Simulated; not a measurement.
# InCl3 (model cell, started as ReO3 type): phonons and vibrational spectra

Wanted: phonon frequencies of InCl3 (model cell, started as ReO3 type) and what follows from them.

Method: DFT PBEsol, scalar-relativistic, plane waves, PAW.

The structure was built from a prototype and need not be the compound's stable phase.

**1. Starting point**

It takes space group Pm-3m (No. 221, cubic). The conventional cell has a = 5.063 Å, b = 5.063 Å, c = 5.063 Å, α = 90.00°, β = 90.00°, γ = 90.00°. Nearest to In lie 6 Cl at 2.53 Å. Cl has 2 In at 2.53 Å nearest. Farther neighbours and most contacts between anions are not listed.

**2. Bringing the structure to rest**

The cell and atoms are relaxed, since residual forces and stress would shift the frequencies.

The input, input.yaml:

```yaml
crystal:
  lattice:
    - [5.0634, 0.0, 0.0]
    - [0.0, 5.0634, 0.0]
    - [0.0, 0.0, 5.0634]
  atoms:
    - { symbol: In, position: [0.0, 0.0, 0.0] }
    - { symbol: Cl, position: [0.5, 0.0, 0.0] }
    - { symbol: Cl, position: [0.0, 0.5, 0.0] }
    - { symbol: Cl, position: [0.0, 0.0, 0.5] }
kpoints:
  mp_grid: { grid: [8, 8, 8] }
hamiltonian:
  xc: pbesol
scf:
  occupations: { method: gaussian, width: 0.1 }
output:
  forces: true
  stress: true
  eigenvalues: true
  write_density: true
  write_potential: true
  elf: true
  volumetric_format: npy
relax:
  adjacent_minimum: "off"
  f_tol: 0.005
  max_steps: 80
  cell: { stress_tol: 0.05 }
```

Started as:

```console
$ dft run input.yaml --threads 4 --pin off --max-ram 7168MiB --backend cpu --events-out ev --progress --plain --runs-dir out
```

Numbers of over 12 decimals in the logs are rounded to 6 here.

The program printed:

```text
Engine: dft, aarch64-unknown-linux-gnu
Pseudopotentials: kind: paw
Pseudopotential: In, paw, valence charge 13, recommended cutoff 420 eV (normal), In.paw
Pseudopotential: Cl, paw, valence charge 7, recommended cutoff 420 eV (normal), Cl.paw
Functional definition: PBEsol
  exchange = pbesol_x
  correlation = pbesol_c
Crystal: 4 atoms, lattice volume = 129.816 Å³
Basis set: ecut = 420 eV, 2517 PW (Γ), exchange–correlation on 72×72×72 points (8 copies of the dense FFT grid, shifted against one another)
Bands: 21, of which v1, the nominal top of the filled ones, is band 17 counted from 1 (16 counted from 0)
Symmetry: 48 space group operations
Space group: Pm-3m (ITA 221), of the structure as read, at distance tolerance 5.1e-5 Å
k-points: 35 of 512
Non-local potential: In, projectors of the file, l = 0: 2, l = 1: 2, l = 2: 2, l = 3: 2
Non-local potential: Cl, projectors of the file, l = 0: 2, l = 1: 2, l = 2: 2
PAW form: soft (Blöchl's): semilocal exchange-correlation on the pseudo side does not see the compensation charge
PAW frozen core: In, regenerated for the run's functional, and the local potential with it (the file was generated under x = pbe(κ = 0.804, μ = 0.219515), c = pbe(β = 0.066725))
PAW frozen core: Cl, regenerated for the run's functional, and the local potential with it (the file was generated under x = pbe(κ = 0.804, μ = 0.219515), c = pbe(β = 0.066725))
PAW one-centre angular grid: In, 590 points (default); XC on 64 Gauss nodes
PAW one-centre angular grid: Cl, 110 points (default); XC on 64 Gauss nodes
Initial density: superposition of atomic densities (neutral atoms: chi_scale 0, normalization atom), corrected by the library's trained network
Initial wavefunctions: pseudopotential atomic-orbital guess
Functional: x = pbesol(κ = 0.804, μ = 0.123457), c = pbesol(β = 0.046)
SCF iter   1: F=—  HF=-8711.369478 eV  |F-HF|=—  |Δ(HF+E_count)|=         —  Δρ=3.71e-3  dr2=2.11e-2  ethr=1.77e-3  ⟨swp⟩=6.2  Hψ=3741  notcnv=0
preconditioner: auto → Resta (q_TF=auto, 2.182 Å⁻¹)  ε∞=2.9  [insulator: Δε(μ)=0.334 eV  Ē_g=13.697 eV  σ=0.100 eV  W_gap=0.63  n_scr=26 (ndim 8)  ℏωp=19.0 eV  f_vac=0.254  D(μ)=0.62/eV (n_scr^D=0)  ε∞_Penn≈2.9  vacuum switching on, ρ_ref=1.4e-2 e/Å³]
SCF iter   2: F=—  HF=-8711.364711 eV  |F-HF|=—  |Δ(HF+E_count)|=   4.77e-3  Δρ=1.29e-3  dr2=2.70e-3  ethr=6.20e-5  ⟨swp⟩=2.7  Hψ=1571  notcnv=0
SCF iter   3: F=—  HF=-8711.364274 eV  |F-HF|=—  |Δ(HF+E_count)|=   4.37e-4  Δρ=3.39e-4  dr2=1.60e-4  ethr=7.94e-6  ⟨swp⟩=2.6  Hψ=1357  notcnv=0
SCF iter   4: F=—  HF=-8711.364275 eV  |F-HF|=—  |Δ(HF+E_count)|=   1.43e-6  Δρ=9.27e-5  dr2=1.15e-5  ethr=4.70e-7  ⟨swp⟩=2.9  Hψ=1389  notcnv=0
SCF iter   5: F=—  HF=-8711.364270 eV  |F-HF|=—  |Δ(HF+E_count)|=   5.54e-6  Δρ=2.94e-5  dr2=8.35e-7  ethr=3.37e-8  ⟨swp⟩=2.1  Hψ=1102  notcnv=0
SCF iter   6: F=-8711.364271 eV  HF=-8711.364271 eV  |F-HF|=3.43e-8  |Δ(HF+E_count)|=   9.36e-7  Δρ=7.84e-6  dr2=6.96e-8  ethr=2.94e-10  ⟨swp⟩=10.9  Hψ=5950  notcnv=0
SCF 1 converged in 6 iterations: F = -8711.364271 eV  dr2 = 6.96e-8
  greatest PAW one-centre occupation: 0.986 electrons in one spin orbital (limit 2), on the In atom at site 0 (counted from 0), in its partial waves of l = 2
relax step   1: F+E_penalty+E_count = -8711.36427080 eV  Δ(F+E_penalty+E_count) = +0.000e0 eV  max|allowed force component| = 7.126e-29 eV/Å  Δτ_max = 0.0000 Å  P = -0.874 GPa  Ω = 129.816 Å³  (6 SCF iters, dr2 threshold 1.00e-7 eV, accepted)
Crystal: 4 atoms, lattice volume = 126.806 Å³
Initial density: handed on by an earlier stage of this run
Initial wavefunctions: those handed on with the density
iter 1 solved again at ethr=3.21e-6 eV; its pass at ethr=3.10e-3 eV (dr2=1.09e-3 eV) is discarded
SCF iter   1: F=—  HF=-8711.373255 eV  |F-HF|=—  |Δ(HF+E_count)|=         —  Δρ=8.04e-4  dr2=1.07e-3  ethr=3.21e-6  ⟨swp⟩=1.2  Hψ=4725  notcnv=0
preconditioner: auto → Resta (q_TF=auto, 2.191 Å⁻¹)  ε∞=2.9  [insulator: Δε(μ)=0.136 eV  Ē_g=13.854 eV  σ=0.100 eV  W_gap=0.63  n_scr=26 (ndim 8)  ℏωp=19.2 eV  f_vac=0.237  D(μ)=0.41/eV (n_scr^D=0)  ε∞_Penn≈2.9]
SCF iter   2: F=—  HF=-8711.372893 eV  |F-HF|=—  |Δ(HF+E_count)|=   3.62e-4  Δρ=3.08e-4  dr2=2.09e-4  ethr=3.14e-6  ⟨swp⟩=2.9  Hψ=1309  notcnv=0
SCF iter   3: F=—  HF=-8711.372818 eV  |F-HF|=—  |Δ(HF+E_count)|=   7.50e-5  Δρ=7.11e-5  dr2=1.67e-5  ethr=6.16e-7  ⟨swp⟩=3.0  Hψ=1488  notcnv=0
SCF iter   4: F=—  HF=-8711.372817 eV  |F-HF|=—  |Δ(HF+E_count)|=   5.52e-7  Δρ=2.02e-5  dr2=1.49e-6  ethr=4.92e-8  ⟨swp⟩=3.0  Hψ=1363  notcnv=0
SCF iter   5: F=-8711.372817 eV  HF=-8711.372817 eV  |F-HF|=7.05e-8  |Δ(HF+E_count)|=   2.68e-7  Δρ=8.68e-6  dr2=1.70e-7  ethr=1.18e-9  ⟨swp⟩=11.3  Hψ=5963  notcnv=0
SCF 2 converged in 5 iterations: F = -8711.372817 eV  dr2 = 1.70e-7
relax step   2: F+E_penalty+E_count = -8711.37281732 eV  Δ(F+E_penalty+E_count) = -8.547e-3 eV  max|allowed force component| = 2.237e-31 eV/Å  Δτ_max = 0.0000 Å  P = +0.022 GPa  Ω = 126.806 Å³  energy of the carried Pulay correction = +3.345e-4 eV  (5 SCF iters, dr2 threshold 4.00e-7 eV, accepted)
Initial wavefunctions: pseudopotential atomic-orbital guess (no wavefunctions were taken with the density)
iter 1 solved again at ethr=1.46e-7 eV; its pass at ethr=3.10e-3 eV (dr2=4.97e-5 eV) is discarded
SCF iter   1: F=—  HF=-8711.372477 eV  |F-HF|=—  |Δ(HF+E_count)|=         —  Δρ=2.67e-5  dr2=3.10e-7  ethr=1.46e-7  ⟨swp⟩=3.3  Hψ=5975  notcnv=0
preconditioner: auto → Resta (q_TF=auto, 2.191 Å⁻¹)  ε∞=2.9  [insulator: Δε(μ)=0.149 eV  Ē_g=13.842 eV  σ=0.100 eV  W_gap=0.68  n_scr=26 (ndim 8)  ℏωp=19.2 eV  f_vac=0.239  D(μ)=0.37/eV (n_scr^D=0)  ε∞_Penn≈2.9]
SCF iter   2: F=—  HF=-8711.372470 eV  |F-HF|=—  |Δ(HF+E_count)|=   6.23e-6  Δρ=1.27e-5  dr2=9.59e-8  ethr=9.13e-10  ⟨swp⟩=2.0  Hψ=1225  notcnv=0
SCF iter   3: F=—  HF=-8711.372470 eV  |F-HF|=—  |Δ(HF+E_count)|=   1.01e-8  Δρ=3.21e-6  dr2=1.79e-8  ethr=2.82e-10  ⟨swp⟩=1.9  Hψ=770  notcnv=0
SCF iter   4: F=—  HF=-8711.372470 eV  |F-HF|=—  |Δ(HF+E_count)|=   7.64e-9  Δρ=7.64e-7  dr2=1.56e-9  ethr=5.26e-11  ⟨swp⟩=2.4  Hψ=963  notcnv=0
SCF iter   5: F=—  HF=-8711.372470 eV  |F-HF|=—  |Δ(HF+E_count)|=   1.44e-9  Δρ=2.23e-7  dr2=7.74e-11  ethr=4.59e-12  ⟨swp⟩=2.0  Hψ=1031  notcnv=0
SCF iter   6: F=-8711.372470 eV  HF=-8711.372470 eV  |F-HF|=5.46e-12  |Δ(HF+E_count)|=  8.37e-11  Δρ=2.28e-8  dr2=7.38e-13  ethr=1.00e-12  ⟨swp⟩=6.5  Hψ=3754  notcnv=0
SCF 3 converged in 6 iterations: F = -8711.372470 eV  dr2 = 7.38e-13
relax step   3: F+E_penalty+E_count = -8711.37247038 eV  Δ(F+E_penalty+E_count) = +3.469e-4 eV  max|allowed force component| = 9.738e-31 eV/Å  Δτ_max = 0.0000 Å  P = +0.023 GPa  Ω = 126.806 Å³  stress off target by 2.26e-2 GPa  SCF on the basis re-selected at this cell (its energy is not comparable with the rows above)  (6 SCF iters)
basis re-selected at this cell: Δ(F+E_penalty+E_count) = +3.469e-4 eV, ΔP = +0.001 GPa vs the last step (what re-selecting the basis moved, of the pressure what is left beyond the Pulay correction that the steps carried, after the strain that the cell walked since its last selection, with what the two solves' SCF thresholds leave and, on support functions, any second-order correction that the steps lacked; it is no m [...]
WARN: The input density's exchange-correlation potential varies sharply where the density is thin. Do not read a vacuum level from v_tot or v_xc, or from such a field of the output density. On a cell that repeats whose density bears no net charge and no dipole along the vacuum's axis use v_es (v_loc + v_h of the components); under efield.dipole_correction with no amplitude use v_es + v_field, which holds any external [...]
SCF converged after 6 iterations
Free energy (F): -8711.372470 eV
Harris-Foulkes:  -8711.372470 eV  (|F-HF|=5.46e-12)
Internal energy: -8711.370604 eV  (E = F + TS)
E sigma→0 (E₀):  -8711.371537 eV
Entropy (-TS):   -0.001867 eV (-0.467 meV/atom)
Fermi energy:    0.720610 eV
--- Per-component energies (eV) ---
  E_band       = -227.473089
  E_kinetic    = 725.547816
  E_local      = -2846.590929  (includes V_loc(G=0)·N_el)
  E_nonlocal   = 458.399469
  E_hartree    = 1098.476169
  E_xc         = -527.965338
  E_vxc        = -459.790090  (∫ρ·V_xc dr)
  E_paw        = -6014.317621  (= ΣΔE_a)
  E_vpaw       = -301.992027  (= ΣTr[D̂ρ^β])
  E_aug_tail   = 0.000310  (compensation charges beyond the density's cutoff)
  E_ewald      = -1605.391678
  E_core_change = 0.471199  (= ΣΔE_core)
  E_smearing   = -0.001867  (= −TS)
  E_closure    = -0.000000  (closes the sum)
  Σ components = -8711.372470   (vs F -8711.372470, Δ=0.00e0)
--- Forces (eV/Å), atoms counted from 1 ---
  atom   1  In     0.00000000     0.00000000     0.00000000
  atom   2  Cl    -0.00000000     0.00000000    -0.00000000
  atom   3  Cl     0.00000000    -0.00000000     0.00000000
  atom   4  Cl    -0.00000000    -0.00000000    -0.00000000
  max |Σ_I F_I| component: 1.36e-30 eV/Å
--- Stress (GPa, compression-positive) ---
        0.022649      -0.000000       0.000000
       -0.000000       0.022649      -0.000000
        0.000000      -0.000000       0.022649
  P = ⅓ Tr σ = 0.0226 GPa (0.226 kbar)
--- Band table (eV; the first three rows and the last of 35) ---
  k-point 0: bands = [... 13 lower, -0.0864, -0.0600, -0.0600, -0.0600, 0.1200, 7.2034, 9.5671, 9.5671]
  k-point 1: bands = [... 13 lower, -0.1156, -0.1063, -0.0673, -0.0673, 0.7727, 7.3597, 9.6085, 9.6332]
  k-point 2: bands = [... 13 lower, -0.2067, -0.1538, -0.0661, -0.0661, 1.8036, 7.7932, 9.7175, 9.8233]
  k-point 34: bands = [... 13 lower, -0.3525, 0.6236, 0.6236, 0.6236, 5.8755, 5.8755, 5.8755, 7.5669]
--- Relaxed structure (2 steps of the walk, 2 accepted, 1 SCFs on fresh bases) ---
  F+E_penalty+E_count = -8711.37247038 eV   max|allowed force component| = 9.738e-31 eV/Å   (the final SCF, on the basis selected at the relaxed cell)
  cell:  # Å, volume = 126.8060 Å³
    - [5.023965, 0, 0]
    - [0, 5.023965, 0.0]
    - [0, 0.0, 5.023965]
  atoms:
    - { symbol: In, position: [0, 0, 0] }
    - { symbol: Cl, position: [0.5, 0, 0] }
    - { symbol: Cl, position: [0, 0.5, 0] }
    - { symbol: Cl, position: [0, 0, 0.5] }
```

The job ended after 4.2 s (4 threads of Arm Neoverse V2, shared host; peak memory 0.46 GiB).

The steps of the relaxation:

| step | energy less that of the first step (eV) | largest force component (eV/Å) | pressure (GPa) | volume (Å³) |
| --- | --- | --- | --- | --- |
| 1 | 0.0000 | 0.0000 | -0.87 | 129.82 |
| 2 | -0.0085 | 0.0000 | 0.02 | 126.81 |
| 3* | -0.0082 | 0.0000 | 0.02 | 126.81 |

Relaxation steps marked * repeat the geometry before them on a plane-wave basis chosen anew for their cell, so energy and pressure can jump there.

Forces are held to the 48 operations that the run works with; a distortion that breaks them can't arise in this run.

| conventional cell, symmetrised | before | after | change |
| --- | --- | --- | --- |
| a (Å) | 5.063 | 5.024 | -0.8 % |
| b (Å) | 5.063 | 5.024 | -0.8 % |
| c (Å) | 5.063 | 5.024 | -0.8 % |
| volume (Å³/atom) | 32.45 | 31.70 | -2.3 % |

Final coordinates:

```xyz
4
Lattice="5.0240 0.0000 0.0000 0.0000 5.0240 0.0000 0.0000 0.0000 5.0240" Properties=species:S:1:pos:R:3 pbc="T T T"
In    0.0000    0.0000    0.0000
Cl    2.5120    0.0000    0.0000
Cl    0.0000    2.5120    0.0000
Cl    0.0000    0.0000    2.5120
```

Numbers from this step:

| Quantity | Value |
| --- | --- |
| pressure | 0.02265 GPa |
| volume per atom | 31.70 Å³ |
| gap on the k-mesh | 0 eV |

Electrostatic potential energy in the ac plane at fractional y = 0.000, with atoms of In and Cl within 0.2 Å of it. With pseudopotentials it is smooth inside the atoms' cores, unlike the true potential.

Ten even steps from '0' (-50 eV) to '9' (8 eV), each cell a mean:
```
11477400168631
23688743588753
67899988899876
88999999999988
57899999999986
03799999999851
01699999999830
01699999999840
35899999999974
78999999999987
78899999999987
45789866789864
12588511378731
11477300058621
```
Columns run along a (5.0 Å; values clipped at the 3rd and 97th percentile), rows up along c (5.0 Å). Atoms in or near the plane, at fractional coordinates: In at (0.00, 0.00), Cl at (0.50, 0.00), Cl at (0.00, 0.50).

Valence density in the ac plane at fractional y = 0.000, with atoms of In and Cl within 0.2 Å of it. It is the smooth field of the valence electrons, not physical close to the nuclei.

Ten steps, logarithmic in the rise over the least value, from '0' (0 e/Å³) to '9' (12 e/Å³), each cell a mean:
```
97533555543368
75322455532246
43211233321123
32210111110123
54310000001234
55420000001355
25521000001355
45420000001355
55310000001245
43210001000123
32111122211123
54212345432235
87423555542357
98534542553479
```
Columns run along a (5.0 Å), rows up along c (5.0 Å). Atoms in or near the plane, at fractional coordinates: In at (0.00, 0.00), Cl at (0.50, 0.00), Cl at (0.00, 0.50).

ELF in the ac plane at fractional y = 0.000, with atoms of In and Cl within 0.2 Å of it. It is the smooth field of the valence electrons, not physical close to the nuclei.

Ten even steps from '0' (0.00) to '9' (0.88), each cell a mean:
```
01227976885220
12226999984122
21113799852112
54310367510245
88740012101588
79972000015898
38995000027996
58984000016997
89851000003799
77520145200367
22112589741122
22115899973122
01227988984121
00227853785210
```
Columns run along a (5.0 Å), rows up along c (5.0 Å). Atoms in or near the plane, at fractional coordinates: In at (0.00, 0.00), Cl at (0.50, 0.00), Cl at (0.00, 0.50).

In this step the volume went from 32.45 to 31.70 Å³/atom.

**3. Tight relaxation**

Phonons need a cell at rest on their own settings, so the relaxation is repeated with tight tolerances on forces and stress, using the mesh and the filling of the phonon run that follows.

The input, input.yaml:

```yaml
crystal:
  lattice:
    - [5.0239648185, 0.0, 0.0]
    - [0.0, 5.0239648185, 0.0]
    - [0.0, 0.0, 5.0239648185]
  atoms:
    - { symbol: In, position: [0.0, 0.0, 0.0] }
    - { symbol: Cl, position: [0.5, 0.0, 0.0] }
    - { symbol: Cl, position: [0.0, 0.5, 0.0] }
    - { symbol: Cl, position: [0.0, 0.0, 0.5] }
kpoints:
  mp_grid: { grid: [8, 8, 8] }
hamiltonian:
  xc: pbesol
scf:
  occupations: { method: methfessel_paxton, width: 0.2 }
output:
  forces: true
  stress: true
  eigenvalues: true
relax:
  adjacent_minimum: "off"
  f_tol: 0.001
  max_steps: 60
  cell: { stress_tol: 0.01 }
```

The program printed:

```text
[...]
Crystal: 4 atoms, lattice volume = 126.806 Å³
Basis set: ecut = 420 eV, 2517 PW (Γ), exchange–correlation on 72×72×72 points (8 copies of the dense FFT grid, shifted against one another)
Bands: 21, of which v1, the nominal top of the filled ones, is band 17 counted from 1 (16 counted from 0)
Symmetry: 48 space group operations
[...]
k-points: 35 of 512
[...]
--- Relaxed structure (1 steps of the walk, 1 accepted, 1 SCFs on fresh bases) ---
[...]
cell:  # Å, volume = 126.8060 Å³
    - [5.0239648185, 0.0, 0.0]
    - [0.0, 5.0239648185, 0.0]
    - [0.0, 0.0, 5.0239648185]
  atoms:
    - { symbol: In, position: [0.0, 0.0, 0.0] }
    - { symbol: Cl, position: [0.5, 0.0, 0.0] }
    - { symbol: Cl, position: [0.0, 0.5, 0.0] }
    - { symbol: Cl, position: [0.0, 0.0, 0.5] }
[key lines of the parts left out:]
SCF converged after 6 iterations
Free energy (F): -8711.367710 eV
Fermi energy:    0.686978 eV
P = ⅓ Tr σ = 0.0050 GPa (0.050 kbar)
```

Elapsed: 2.8 s, on 4 threads; peak memory 0.45 GiB.

Little changed from the start: no atom moved by 0.005 Å and no cell edge by 0.1 %.

Numbers from this step:

- pressure: 0.004978 GPa

The forces vanish by symmetry and the pressure is 0.005 GPa, within the tolerances set. The cell now holds 31.70 Å³/atom.

**4. Modes at Γ**

The zone centre comes first: it holds the modes that light can see, as far as symmetry allows. No field response is asked, since the mesh shows no gap.

input.yaml, as its differences from that of step 3:

```diff
@@ -17,9 +17,4 @@
 output:
-  forces: true
-  stress: true
   eigenvalues: true
-relax:
-  adjacent_minimum: "off"
-  f_tol: 0.001
-  max_steps: 60
-  cell: { stress_tol: 0.01 }
+phonons:
+  method: dfpt
```

The program printed:

```text
zone centre: on kpoints.mp_grid the ground state, and the responses unless they are solved on pairs of k-points, stand on 125 of the mesh's 512 k-points, reduced under 8 symmetry operations, with k and −k counted as one. Each operation leaves every solved displacement unchanged or reverses it
[...]
Crystal: 4 atoms, lattice volume = 126.806 Å³
Basis set: ecut = 420 eV, 2517 PW (Γ), exchange–correlation on 72×72×72 points (8 copies of the dense FFT grid, shifted against one another)
Bands: 21, of which v1, the nominal top of the filled ones, is band 17 counted from 1 (16 counted from 0)
Symmetry: 48 space group operations
k-points: 125 of 512 (irreducible under 8 space group operations)
[...]
SCF iter   1: F=—  HF=-8711.372807 eV  |F-HF|=—  |Δ(HF+E_count)|=         —  Δρ=3.69e-3  dr2=2.02e-2  ethr=1.77e-3  ⟨swp⟩=5.5  Hψ=12728  notcnv=0
[...]
SCF iter   9: F=-8711.367710 eV  HF=-8711.367710 eV  |F-HF|=3.64e-12  |Δ(HF+E_count)|=  4.18e-11  S|Δr|=    0.00e0  Δρ=4.22e-8  dr2=1.37e-12  ethr=1.00e-12  ⟨swp⟩=6.4  Hψ=13325  notcnv=0
SCF 1 converged in 9 iterations: F = -8711.367710 eV  dr2 = 1.37e-12
[...]
DFPT response loops at Γ: preconditioner auto → none (partly filled bands, converged f_vac=0.239); β = 0.50; Broyden in place of MSR1
SCF converged after 9 iterations
[...]
Free energy (F): -8711.367710 eV
[...]
Internal energy: -8711.375683 eV  (E = F + TS)
E sigma→0 (E₀):  -8711.369703 eV
Entropy (-TS):   0.007974 eV (1.993 meV/atom)
Fermi energy:    0.686978 eV
[...]
--- Band table (eV; the first three rows and the last of 125) ---
  k-point 0: bands = [... 13 lower, -0.0864, -0.0602, -0.0602, -0.0602, 0.1188, 7.2036, 9.5666, 9.5666]
  k-point 1: bands = [... 13 lower, -0.1157, -0.1064, -0.0674, -0.0674, 0.7718, 7.3598, 9.6081, 9.6327]
  k-point 2: bands = [... 13 lower, -0.2067, -0.1538, -0.0662, -0.0662, 1.8026, 7.7933, 9.7171, 9.8229]
  k-point 124: bands = [... 13 lower, -0.3530, 0.6236, 0.6236, 0.6236, 5.8746, 5.8746, 5.8746, 7.5660]
--- Phonons (Γ-DFPT): 3 representative perturbations + reference, on 125 of 512 k-points (Σ response iterations 10) ---
  k mesh reduced under 8 symmetry operations, with k and −k counted as one. Each operation leaves every solved displacement unchanged or reverses it
  ASR residual: 2.059e-5 → 0.000e0 eV/Å²; symmetrization residual: 6.234e-6 eV/Å²
  ASR residual per site (eV/Å²): 1.12e-5 2.06e-5 2.06e-5 2.06e-5
  Γ frequencies (cm⁻¹): -55.44 -55.44 -55.44 -37.38 -37.38 -37.38 0.00 0.00 0.00 261.87 261.87 261.87
  non-analytic LO–TO correction: not included (Born effective charges unavailable; polar crystals: no LO–TO splitting at Γ)
```

The job ended after 26 s (4 threads; peak memory 1.3 GiB).

Reading the cycles: dr2 is the Hartree energy of the density residual (eV), the measure of convergence; HF is the Harris–Foulkes estimate of the energy, which meets the free energy F at convergence.

Numbers from this step:

* sum-rule residual before enforcement: 2.06e-5 eV/Å²
* point group: m-3m
* highest optical mode at the zone centre (no LO-TO term): 261.9 cm⁻¹
* lowest optical zone-centre mode: -55.44 cm⁻¹

Patterns of degenerate modes are one choice out of their space. The modes at Γ (shares of kinetic energy by element, %) (negative means imaginary):

| mode | frequency (cm⁻¹) | symmetry | In % | Cl % |
| --- | --- | --- | --- | --- |
| 1 | -55.4 | T1u | 34 | 66 |
| 2 | -55.4 | T1u | 34 | 66 |
| 3 | -55.4 | T1u | 34 | 66 |
| 4 | -37.4 | T2u | 0 | 100 |
| 5 | -37.4 | T2u | 0 | 100 |
| 6 | -37.4 | T2u | 0 | 100 |
| 7 | 0.0 | acoustic | 52 | 48 |
| 8 | 0.0 | acoustic | 52 | 48 |
| 9 | 0.0 | acoustic | 52 | 48 |
| 10 | 261.9 | T1u | 14 | 86 |
| 11 | 261.9 | T1u | 14 | 86 |
| 12 | 261.9 | T1u | 14 | 86 |

Displacements in mode 3 (-55.4 cm⁻¹), the largest set to 1:
```
In1  0.00  0.09  0.57
Cl2  0.00 -0.15 -1.00
Cl3  0.00  0.02 -1.00
Cl4  0.00 -0.15  0.15
```

Displacements in mode 10 (261.9 cm⁻¹), the largest set to 1:
```
In1 -0.23  0.00  0.00
Cl2  1.00  0.00  0.00
Cl3 -0.13  0.00  0.00
Cl4 -0.13  0.00  0.00
```

Before it was imposed, the acoustic sum rule was missed by 2.1e-5 eV/Å². Small misses are needed for a sound result but don't prove that mesh and cutoff are converged. The lowest optical mode is imaginary, 55.4i cm⁻¹, so the energy falls along it.

[end of part 1 of 2]

[Logs are printed without paths, hosts, clocks, repeated set-up lines and the standing remarks that a program may print on its own settings, such as how far it seeks lower states.]

[Hosts, paths, dates, database ids (printed as entryN), source tags and the programs' standing remarks are cut or masked in the printed files.]
